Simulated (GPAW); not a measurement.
Computed results, one entry a study.

```
! title: Quasiparticle gap of GaAs (honeycomb monolayer) in GPAW
! method: DFT, LDA, plane waves, PAW (and 1 further level or step)
! program: GPAW 26.7.0
! settings of one run: cutoff 550 eV, GPAW PAW setups 1.2.1 data release, 9×9×1 k-mesh
! cost: 4 runs, 4 min in all on 4 MPI ranks of Arm Neoverse V1, shared host (the runs of this entry)
! notes: Values taken over the cell’s volume include its vacuum. The start is a generated structure, not a measured one. Limits: no spin-orbit coupling. Bands and cutoff are finite, so the gap is not at the basis limit. The miss can reach some tenths of an eV and take either sign; the mesh is an error of its own.
! LDA gap: 1.27 eV, indirect
! G0W0 gap on the mesh: 2.88 eV
! GW settings: 9×9×1 mesh, 164 bands, screening to 60 eV, full frequency, Hilbert transform
! known limits: not at the basis limit; no spin-orbit coupling
CELL_PARAMETERS angstrom
3.97224 0.00000 0.00000
-1.98612 3.44006 0.00000
0.00000 0.00000 11.40000
ATOMIC_POSITIONS crystal
Ga 0.33333 0.66667 0.47502
As 0.66667 0.33333 0.52498
```

[Paths, hosts, dates, memory and timing lines, banners, echoed tables and standing remarks are left out of the program output.]

[Logs are printed without paths, hosts, clocks, repeated set-up lines and the standing remarks that a program may print on its own settings, such as how far it seeks lower states.]

[Runs of the session that timed out or met a known fault of the program may be left out.]

[Hosts, paths, dates, database ids (printed as entryN), source tags and the programs' standing remarks are cut or masked in the printed files.]
